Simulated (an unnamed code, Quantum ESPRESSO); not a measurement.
# 1T-CaBr2, layer by layer, part 2 of 7

Aim: screening, gap and ionisation potential of 1T-CaBr2 against the number of layers.

Quantum ESPRESSO 7.5; plane-wave DFT, RPBE, GBRV ultrasoft pseudopotentials made under PBE; geometry by the unnamed code with PAW datasets.

So far: The starting structure; Geometry from the unnamed code, 1 layer.

## (3) Self-consistent run, 1 layer: no field

The zero-field run is the reference. tefield and dipfield are on already, so that all runs share k-points and boundary.

Level of this step: plane-wave DFT, RPBE, GBRV ultrasoft pseudopotentials made under PBE (Quantum ESPRESSO 7.5). input_dft overrides the functional of the files.

File n1.f0.in:

```
&control
  prefix = 'n1.f0'
  outdir = './out'
  pseudo_dir = './pseudo'
  calculation = 'scf'
  tprnfor = .true.
  tefield = .true.
  dipfield = .true.
/
&system
  ibrav = 0
  nat = 3
  ntyp = 2
  ecutwfc = 40
  ecutrho = 200
  input_dft = 'rpbe'
  occupations = 'smearing'
  smearing = 'fd'
  degauss = 0.004
  edir = 3
  emaxpos = 0.97
  eopreg = 0.04
  eamp = 0.0
  nbnd = 16
/
&electrons
  conv_thr = 1e-09
  mixing_beta = 0.4
  electron_maxstep = 120
  mixing_mode = 'plain'
/
ATOMIC_SPECIES
  Br  79.9040  br_pbe_v1.4.uspp.F.UPF
  Ca  40.0780  ca_pbe_v1.uspp.F.UPF
CELL_PARAMETERS angstrom
  4.27691346818761 0.00000000000000 -0.00000000000000
  -2.13845673409380 3.70391571323828 0.00000000000000
  -0.00000000000000 0.00000000000000 20.02392504320000
ATOMIC_POSITIONS crystal
  Br  0.666666666667 0.333333333333 0.421853324268
  Ca  0.000000000000 0.000000000000 0.500000008842
  Br  0.333333333333 0.666666666667 0.578146666889
K_POINTS automatic
  6 6 1 0 0 0
```

Started as:

```sh
OMP_NUM_THREADS=1 mpirun -n 4 pw.x -nk 2 -in n1.f0.in > n1.f0.out
```

What it wrote:

```text
Program PWSCF v.7.5 starts
[citation notice left out]

     Parallel version (MPI & OpenMP), running on       4 processor cores
     Number of MPI processes:                 4
     Threads/MPI process:                     1

     MPI processes distributed on     1 nodes
[...]
Current dimensions of program PWSCF are:
     Max number of different atomic species (ntypx) = 10
     Max number of k-points (npk) =  40000
     Max angular momentum in pseudopotentials (lmaxx) =  4
     Presently no symmetry can be used with electric field

     IMPORTANT: XC functional enforced from input :
     Exchange-correlation= RPBE
                           (   1   4  44   4   0   0   0)
     Any further DFT definition will be discarded
     Please, verify this is what you really want

     K-points division:     npool     =       2
     R & G space division:  proc/nbgrp/npool/nimage =       2
     Subspace diagonalization in iterative solution of the eigenvalue problem:
     a serial algorithm will be used

     Parallelization info
     --------------------
     sticks:   dense  smooth     PW     G-vecs:    dense   smooth      PW
     Min         456     360    111                51181    36552    6413
     Max         457     361    112                51182    36561    6422
     Sum         913     721    223               102363    73113   12835

     Using Slab Decomposition

     bravais-lattice index     =            0
     lattice parameter (alat)  =       8.0822  a.u.
     unit-cell volume          =    2140.6091 (a.u.)^3
     number of atoms/cell      =            3
     number of atomic types    =            2
     number of electrons       =        24.00
     number of Kohn-Sham states=           16
     kinetic-energy cutoff     =      40.0000  Ry
     charge density cutoff     =     200.0000  Ry
     scf convergence threshold =      1.0E-09
     mixing beta               =       0.4000
     number of iterations used =            8  plain     mixing
     Exchange-correlation= RPBE
                           (   1   4  44   4   0   0   0)

     celldm(1)=   8.082195  celldm(2)=   0.000000  celldm(3)=   0.000000
     celldm(4)=   0.000000  celldm(5)=   0.000000  celldm(6)=   0.000000

     crystal axes: (cart. coord. in units of alat)
               a(1) = (   1.000000   0.000000  -0.000000 )
               a(2) = (  -0.500000   0.866025   0.000000 )
               a(3) = (  -0.000000   0.000000   4.681863 )

     reciprocal axes: (cart. coord. in units 2 pi/alat)
               b(1) = (  1.000000  0.577350  0.000000 )
               b(2) = ( -0.000000  1.154701 -0.000000 )
               b(3) = (  0.000000  0.000000  0.213590 )

     PseudoPot. # 1 for Br read from file:
     ./pseudo/br_pbe_v1.4.uspp.F.UPF
     Pseudo is Ultrasoft + core correction, Zval =  7.0
     Generated by new atomic code, or converted to UPF format
     Using radial grid of  879 points,  6 beta functions with:
                l(1) =   0
                l(2) =   0
                l(3) =   1
                l(4) =   1
                l(5) =   2
                l(6) =   2
     Q(r) pseudized with  8 coefficients,  rinner =    1.100   1.100   1.100
                                                       1.100   1.100

     PseudoPot. # 2 for Ca read from file:
     ./pseudo/ca_pbe_v1.uspp.F.UPF
     Pseudo is Ultrasoft + core correction, Zval = 10.0
     Generated by new atomic code, or converted to UPF format
     Using radial grid of  845 points,  6 beta functions with:
                l(1) =   0
                l(2) =   0
                l(3) =   1
                l(4) =   1
                l(5) =   2
                l(6) =   2
     Q(r) pseudized with  8 coefficients,  rinner =    1.500   1.500   1.500
                                                       1.500   1.500

     atomic species   valence    mass     pseudopotential
     Br                7.00    79.90400     Br( 1.00)
     Ca               10.00    40.07800     Ca( 1.00)

     No symmetry found

   Cartesian axes

     site n.     atom                  positions (alat units)
         1        Br     tau(   1) = (   0.5000000   0.2886751   1.9750597  )
         2        Ca     tau(   2) = (   0.0000000   0.0000000   2.3409318  )
         3        Br     tau(   3) = (  -0.0000000   0.5773503   2.7068038  )

     number of k points=    20  Fermi-Dirac smearing, width (Ry)=  0.0040
                       cart. coord. in units 2pi/alat
        k(    1) = (   0.0000000   0.0000000   0.0000000), wk =   0.0555556
        k(    2) = (   0.0000000   0.1924501   0.0000000), wk =   0.1111111
        k(    3) = (   0.0000000   0.3849002   0.0000000), wk =   0.1111111
        k(    4) = (   0.0000000  -0.5773503   0.0000000), wk =   0.0555556
        k(    5) = (   0.1666667   0.0962250   0.0000000), wk =   0.1111111
        k(    6) = (   0.1666667   0.2886751   0.0000000), wk =   0.1111111
        k(    7) = (   0.1666667   0.4811252   0.0000000), wk =   0.1111111
        k(    8) = (   0.1666667  -0.4811252   0.0000000), wk =   0.1111111
        k(    9) = (   0.1666667  -0.2886751   0.0000000), wk =   0.1111111
        k(   10) = (   0.1666667  -0.0962250   0.0000000), wk =   0.1111111
[...]
k(   20) = (  -0.5000000  -0.8660254   0.0000000), wk =   0.0555556

     Dense  grid:   102363 G-vectors     FFT dimensions: (  40,  40, 180)

     Smooth grid:    73113 G-vectors     FFT dimensions: (  36,  36, 160)

     Initial potential from superposition of free atoms

     starting charge      23.9945, renormalised to      24.0000

     negative rho (up, down):  2.143E-04 0.000E+00

     Adding external electric field

     Computed dipole along edir(3) :
        Dipole                0.0000 Ry au,          0.0000 Debye
        Dipole field          0.0000 Ry au,

        Potential amp.       -0.0000 Ry
        Total length         36.3261 bohr

     Starting wfcs are   18 randomized atomic wfcs

     Self-consistent Calculation

     iteration #  1     ecut=    40.00 Ry     beta= 0.40
     Davidson diagonalization with overlap
     ethr =  1.00E-02,  avg # of iterations =  2.0

     Threshold (ethr) on eigenvalues was too large:
     Diagonalizing with lowered threshold

     Davidson diagonalization with overlap
     ethr =  2.26E-04,  avg # of iterations =  3.1

     negative rho (up, down):  1.054E-04 0.000E+00

     Adding external electric field

     Computed dipole along edir(3) :
        Dipole               -0.0000 Ry au,         -0.0001 Debye
        Dipole field         -0.0000 Ry au,

        Potential amp.        0.0000 Ry
        Total length         36.3261 bohr

     total energy              =    -169.25388337 Ry
     estimated scf accuracy    <       0.05288082 Ry

     iteration #  2     ecut=    40.00 Ry     beta= 0.40
[...]
negative rho (up, down):  6.244E-05 0.000E+00

[...]
Dipole               -0.0001 Ry au,         -0.0003 Debye
[...]
total energy              =    -169.26036334 Ry
     estimated scf accuracy    <       0.00792363 Ry

     iteration #  3     ecut=    40.00 Ry     beta= 0.40
[...]
negative rho (up, down):  7.224E-05 0.000E+00

[...]
Dipole                0.0002 Ry au,          0.0005 Debye
[...]
total energy              =    -169.26231109 Ry
     estimated scf accuracy    <       0.00115619 Ry

     iteration #  4     ecut=    40.00 Ry     beta= 0.40
[...]
negative rho (up, down):  5.451E-05 0.000E+00

[...]
Dipole               -0.0000 Ry au,         -0.0001 Debye
[...]
total energy              =    -169.26257354 Ry
     estimated scf accuracy    <       0.00005730 Ry

     iteration #  5     ecut=    40.00 Ry     beta= 0.40
[...]
negative rho (up, down):  4.484E-05 0.000E+00

[...]
Dipole                0.0000 Ry au,          0.0001 Debye
[...]
total energy              =    -169.26259671 Ry
     estimated scf accuracy    <       0.00000917 Ry

     iteration #  6     ecut=    40.00 Ry     beta= 0.40
[...]
negative rho (up, down):  4.322E-05 0.000E+00

[...]
Dipole               -0.0001 Ry au,         -0.0002 Debye
[...]
total energy              =    -169.26260105 Ry
     estimated scf accuracy    <       0.00000468 Ry

     iteration #  7     ecut=    40.00 Ry     beta= 0.40
[...]
negative rho (up, down):  4.410E-05 0.000E+00

[...]
Dipole                0.0001 Ry au,          0.0002 Debye
[...]
total energy              =    -169.26260301 Ry
     estimated scf accuracy    <       0.00000071 Ry

     iteration #  8     ecut=    40.00 Ry     beta= 0.40
[...]
negative rho (up, down):  4.544E-05 0.000E+00

[...]
Dipole               -0.0000 Ry au,         -0.0000 Debye
[...]
total energy              =    -169.26260316 Ry
     estimated scf accuracy    <       0.00000006 Ry

     iteration #  9     ecut=    40.00 Ry     beta= 0.40
[...]
negative rho (up, down):  4.647E-05 0.000E+00

[...]
Dipole                0.0000 Ry au,          0.0000 Debye
[...]
total energy              =    -169.26260319 Ry
     estimated scf accuracy    <          7.3E-09 Ry

     iteration # 10     ecut=    40.00 Ry     beta= 0.40
[...]
negative rho (up, down):  4.828E-05 0.000E+00

[...]
Dipole               -0.0000 Ry au,         -0.0000 Debye
[...]
End of self-consistent calculation

          k = 0.0000 0.0000 0.0000 (  9107 PWs)   bands (ev):

   -43.5091 -24.5229 -24.4615 -24.4615 -17.3297 -17.0154  -6.2006  -5.3088
    -5.3088  -4.7323  -4.6235  -4.6235   0.8436   1.1962   1.1962   1.5956

          k = 0.0000 0.1925 0.0000 (  9112 PWs)   bands (ev):

   -43.5083 -24.5171 -24.4802 -24.4647 -17.2625 -17.0201  -6.1073  -5.6033
    -5.3032  -5.0440  -4.7502  -4.6229   0.9626   1.4499   1.5336   1.6536

          k = 0.0000 0.3849 0.0000 (  9136 PWs)   bands (ev):

   -43.5067 -24.5196 -24.5032 -24.4713 -17.1283 -17.0270  -6.2066  -5.9199
    -5.3435  -5.2763  -4.9990  -4.7553   0.6687   1.8654   1.9331   2.1414

          k = 0.0000-0.5774 0.0000 (  9166 PWs)   bands (ev):

   -43.5058 -24.5372 -24.4980 -24.4746 -17.0711 -17.0190  -6.4534  -5.9894
    -5.2004  -5.1779  -5.0796  -5.0677   0.5339   2.0290   2.1660   2.6905

          k = 0.1667 0.0962 0.0000 (  9112 PWs)   bands (ev):

   -43.5083 -24.5171 -24.4802 -24.4648 -17.2625 -17.0201  -6.1073  -5.6033
    -5.3032  -5.0440  -4.7502  -4.6229   0.9626   1.4499   1.5337   1.6537

          k = 0.1667 0.2887 0.0000 (  9146 PWs)   bands (ev):

   -43.5071 -24.5086 -24.5045 -24.4732 -17.1607 -17.0268  -6.0761  -5.8262
    -5.3853  -5.3370  -4.9820  -4.6737   1.0867   1.2856   2.0212   2.0487

[...]
the Fermi energy is    -2.6763 ev

!    total energy              =    -169.26260319 Ry
     estimated scf accuracy    <          7.4E-10 Ry
     smearing contrib. (-TS)   =      -0.00000000 Ry
     internal energy E=F+TS    =    -169.26260319 Ry

     The total energy is F=E-TS. E is the sum of the following terms:
     one-electron contribution =    -521.06682959 Ry
     hartree contribution      =     261.70625136 Ry
     xc contribution           =     -64.48299485 Ry
     ewald contribution        =     154.58096990 Ry
     electric field correction =       0.00000000 Ry

     convergence has been achieved in  10 iterations

     negative rho (up, down):  4.828E-05 0.000E+00

     Forces acting on atoms (cartesian axes, Ry/au):

     atom    1 type  1   force =    -0.00000002    0.00000012   -0.00673495
     atom    2 type  2   force =    -0.00000004   -0.00000030    0.00000078
     atom    3 type  1   force =     0.00000006    0.00000018    0.00673417

     Total force =     0.009524     Total SCF correction =     0.000071

[...]
=------------------------------------------------------------------------------=
   JOB DONE.
=------------------------------------------------------------------------------=
[...]
```

Read from the output:

| Item | Value |
| --- | --- |
| free energy | -2302.9350 eV |
| Fermi energy | -2.676 eV |
| dipole along the normal | 0 e·Å |
| valence top, on the run's zero | -4.623 eV |
| conduction bottom, on the run's zero | 0.5339 eV |
| gap by band count | 5.157 eV |

The run needed 10 iterations to bring the estimated error under 1e-09 Ry; the largest force on any atom, held or free, is 0.17 eV/Å.

## (4) Potential by pp.x, 1 layer

plot_num = 11 writes the bare and Hartree potential. It leaves out exchange and correlation, which fade slowly, so it flattens close to the surface.

File n1.f0.pot.in:

```
&inputpp
  prefix = 'n1.f0'
  outdir = './out'
  filplot = 'n1.f0.pot.dat'
  plot_num = 11
/
```

Started as:

```sh
OMP_NUM_THREADS=1 mpirun -n 4 pp.x -in n1.f0.pot.in > n1.f0.pot.out
```

What it wrote:

```text
[banner, memory and clock lines left out]
Program POST-PROC v.7.5 starts

          URL

     ./out/n1.f0.save/

     IMPORTANT: XC functional enforced from input :
     Exchange-correlation= RPBE
                           (   1   4  44   4   0   0   0)
     Any further DFT definition will be discarded
     Please, verify this is what you really want

     negative rho (up, down):  4.828E-05 0.000E+00

     Adding external electric field

     Computed dipole along edir(3) :
        Dipole               -0.0000 Ry au,         -0.0000 Debye
        Dipole field         -0.0000 Ry au,

        Potential amp.        0.0000 Ry
        Total length         36.3261 bohr

     Calling punch_plot, plot_num =  11

     Adding external electric field

     Computed dipole along edir(3) :
        Dipole               -0.0000 Ry au,         -0.0000 Debye
        Dipole field         -0.0000 Ry au,

        Potential amp.        0.0000 Ry
        Total length         36.3261 bohr

     Writing data to file  n1.f0.pot.dat
     Message from routine chdens:
     namelist plot not found or invalid, exiting

Note: The following floating-point exceptions are signalling: IEEE_UNDERFLOW_FLAG
Note: The following floating-point exceptions are signalling: IEEE_UNDERFLOW_FLAG
Note: The following floating-point exceptions are signalling: IEEE_UNDERFLOW_FLAG
Note: The following floating-point exceptions are signalling: IEEE_UNDERFLOW_FLAG
```

Read from the output:

* slope of the potential above: 1.81e-5 eV/Å
* upper vacuum line continued to the top atoms, over the valence top: 7.559 eV
* slope of the potential below: -1.03e-5 eV/Å
* lower vacuum line continued to the bottom atoms, over the valence top: 7.559 eV
* vacuum level at the upper face over the valence top of the mesh: 7.559 eV
* vacuum level at the lower face over the valence top of the mesh: 7.559 eV

Electrostatic potential energy of an electron, with the sawtooth; zero at the highest filled level of the SCF mesh. Potential energy, planar mean against z:

z (Å), potential energy, planar mean (eV) and a bar from the least value:
```
      0.0       7.56 #############################
      0.5       7.56 #############################
      1.0       7.56 #############################
      1.5       7.56 #############################
      2.0       7.56 #############################
      2.5       7.56 #############################
      3.0       7.56 #############################
      3.5       7.56 #############################
      4.0       7.56 #############################
      4.5       7.56 #############################
      5.0       7.56 #############################
      5.5       7.56 #############################
      6.0       7.54 ############################
      6.5       7.48 ############################
      7.0       7.18 ############################
      7.5       5.71 #########################
      8.0       3.33 ####################
      8.5       8.27 ##############################
      9.0      -0.14 #############
      9.5      -1.95 #########
     10.0      -6.19 
     10.5      -2.21 ########
     11.0      -0.27 ############
     11.5       8.06 ##############################
     12.0       3.62 ####################
     12.5       5.57 ########################
     13.0       7.15 ############################
     13.5       7.47 ############################
     14.0       7.54 ############################
     14.5       7.56 #############################
     15.0       7.56 #############################
     15.5       7.56 #############################
     16.0       7.56 #############################
     16.5       7.56 #############################
     17.0       7.56 #############################
     17.5       7.56 #############################
     18.0       7.56 #############################
     18.5       7.56 #############################
     19.0       7.56 #############################
     19.5       7.56 #############################
```

## (5) Self-consistent run, 1 layer: field 0.1 V/Å

eamp is the field in Hartree atomic units (1 a.u. = 51.42 V/Å). With dipfield on, it is the field in the vacuum beside an isolated sheet. The run starts from the density of the one before.

n1.f1.in, as its differences from the input of step 3:

```diff
@@ -1,3 +1,3 @@
 &control
-  prefix = 'n1.f0'
+  prefix = 'n1.f1'
   outdir = './out'
@@ -22,3 +22,3 @@
   eopreg = 0.04
-  eamp = 0.0
+  eamp = 0.00194469
   nbnd = 16
@@ -30,2 +30,3 @@
   mixing_mode = 'plain'
+  startingpot = 'file'
 /
```

Started as:

```sh
cp -r out/n1.f0.save out/n1.f1.save
OMP_NUM_THREADS=1 mpirun -n 4 pw.x -nk 2 -in n1.f1.in > n1.f1.out
```

What it wrote:

```text
[banner, memory and clock lines left out]
Program PWSCF v.7.5 starts
[...]
number of electrons       =        24.00
     number of Kohn-Sham states=           16
     kinetic-energy cutoff     =      40.0000  Ry
     charge density cutoff     =     200.0000  Ry
[...]
number of k points=    20  Fermi-Dirac smearing, width (Ry)=  0.0040
[...]
Dense  grid:   102363 G-vectors     FFT dimensions: (  40,  40, 180)
[...]
The initial density is read from file :
[...]
negative rho (up, down):  4.828E-05 0.000E+00
[...]
Starting wfcs are   18 randomized atomic wfcs
[...]
negative rho (up, down):  4.808E-05 0.000E+00
[...]
estimated scf accuracy    <       0.00126878 Ry
[...]
negative rho (up, down):  4.813E-05 0.000E+00
[...]
estimated scf accuracy    <       0.00025897 Ry
[...]
negative rho (up, down):  4.819E-05 0.000E+00
[...]
estimated scf accuracy    <       0.00000447 Ry
[...]
negative rho (up, down):  4.820E-05 0.000E+00
[...]
estimated scf accuracy    <       0.00000365 Ry
[...]
negative rho (up, down):  4.823E-05 0.000E+00
[...]
estimated scf accuracy    <       0.00000012 Ry
[...]
negative rho (up, down):  4.824E-05 0.000E+00
[...]
estimated scf accuracy    <       0.00000004 Ry
[...]
negative rho (up, down):  4.825E-05 0.000E+00
[...]
estimated scf accuracy    <          1.0E-09 Ry
[...]
negative rho (up, down):  4.825E-05 0.000E+00
[...]
Computed dipole along edir(3) :
        Dipole                0.0697 Ry au,          0.1773 Debye
        Dipole field          0.0004 Ry au,
        E field amplitude [Ha a.u.]:  1.9447E-03
        Potential amp.        0.1115 Ry
        Total length         36.3261 bohr
[...]
the Fermi energy is    -2.6636 ev
!    total energy              =    -169.26273857 Ry
     estimated scf accuracy    <          9.8E-10 Ry
     smearing contrib. (-TS)   =      -0.00000000 Ry
     internal energy E=F+TS    =    -169.26273857 Ry
[...]
one-electron contribution =    -521.06641542 Ry
     hartree contribution      =     261.70590623 Ry
     xc contribution           =     -64.48295659 Ry
     ewald contribution        =     154.58096990 Ry
     electric field correction =      -0.00024268 Ry
     convergence has been achieved in   8 iterations
     negative rho (up, down):  4.825E-05 0.000E+00
[...]
Total force =     0.009892     Total SCF correction =     0.000111
[...]
```

Numbers from this step:

| Item | Value |
| --- | --- |
| free energy | -2302.9369 eV |
| Fermi energy | -2.664 eV |
| dipole along the normal | 0.03691 e·Å |
| valence top, on the run's zero | -4.606 eV |
| conduction bottom, on the run's zero | 0.5492 eV |
| gap by band count | 5.155 eV |

[end of part 2 of 7]

[Logs are printed without paths, hosts, clocks, repeated set-up lines and the standing remarks that a program may print on its own settings, such as how far it seeks lower states.]

[Hosts, paths, dates, database ids (printed as entryN), source tags and the programs' standing remarks are cut or masked in the printed files.]

[Maps of the electrostatic potential energy from the unnamed code leave out the sawtooth potential of an applied field or a dipole correction, so their vacuum need not be flat; planar profiles and work functions include it.]
